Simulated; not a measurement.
Entries from a set of simulations; values are calculated unless marked as measured.

```
Mo(110) / 5.5 Å vacuum / W(110) under bias
1.0
     1.57350   -2.22527    0.00000
     1.57350    2.22527    0.00000
     0.00000    0.00000   64.38504
Mo W
11 11
Direct
  0.00000 0.00000 0.10872
  0.50000 0.50000 0.14328
  0.00000 0.00000 0.17784
  0.50000 0.50000 0.21241
  0.00000 0.00000 0.24697
  0.50000 0.50000 0.28153
  0.00000 0.00000 0.31609
  0.50000 0.50000 0.35065
  0.00000 0.00000 0.38522
  0.50000 0.50000 0.41978
  0.00000 0.00000 0.45434
  0.00000 0.00000 0.53976
  0.50000 0.50000 0.57491
  0.00000 0.00000 0.61007
  0.50000 0.50000 0.64522
  0.00000 0.00000 0.68037
  0.50000 0.50000 0.71552
  0.00000 0.00000 0.75067
  0.50000 0.50000 0.78582
  0.00000 0.00000 0.82098
  0.50000 0.50000 0.85613
  0.00000 0.00000 0.89128
# method: plane-wave DFT, PBE, PAW files; density and current solved under bias between two reservoirs (Landauer), atoms on ideal sites; PAW set soft_1 (and 1 further level or step)
# program: unnamed code
# settings of one run: cutoff 420 eV, 8×8×1 k-mesh, Fermi-Dirac occupations, smearing width 0.1 eV, left face Mo(110), right face W(110), gap 5.5 A, plane to plane, PAW set soft 1
# cost: 2 runs, 37 min in all on 4 threads of Arm Neoverse V1, shared host (the runs of this entry)
# notes: The program’s warnings: xc potential rough in thin density. The program’s estimate of what unresolved edges and levels may hide is 0.34 times the current at worst; it passes a fifth at -1.6 V, so those currents, and ratios taken from them, are uncertain by as much. On every other k-point the current differs by up to 9.2 % (at 0.8 V), a sign, though no proof, that the mesh serves. Spin-orbit coupling is left out, which matters for W.
# conductance at 0 V: 8.8e13 S/m²
# current density at -1.6 V: -1.04e14 A/m²
# current density at -0.8 V: -6.00e13 A/m²
# current density at 0.8 V: 5.09e13 A/m²
# current density at 1.6 V: 8.15e13 A/m²
# voltage drop at 1.6 V: 1.50 V
```

[Logs are printed without paths, hosts, clocks, repeated set-up lines and the standing remarks that a program may print on its own settings, such as how far it seeks lower states.]

[Hosts, paths, dates, database ids (printed as entryN), source tags and the programs' standing remarks are cut or masked in the printed files.]
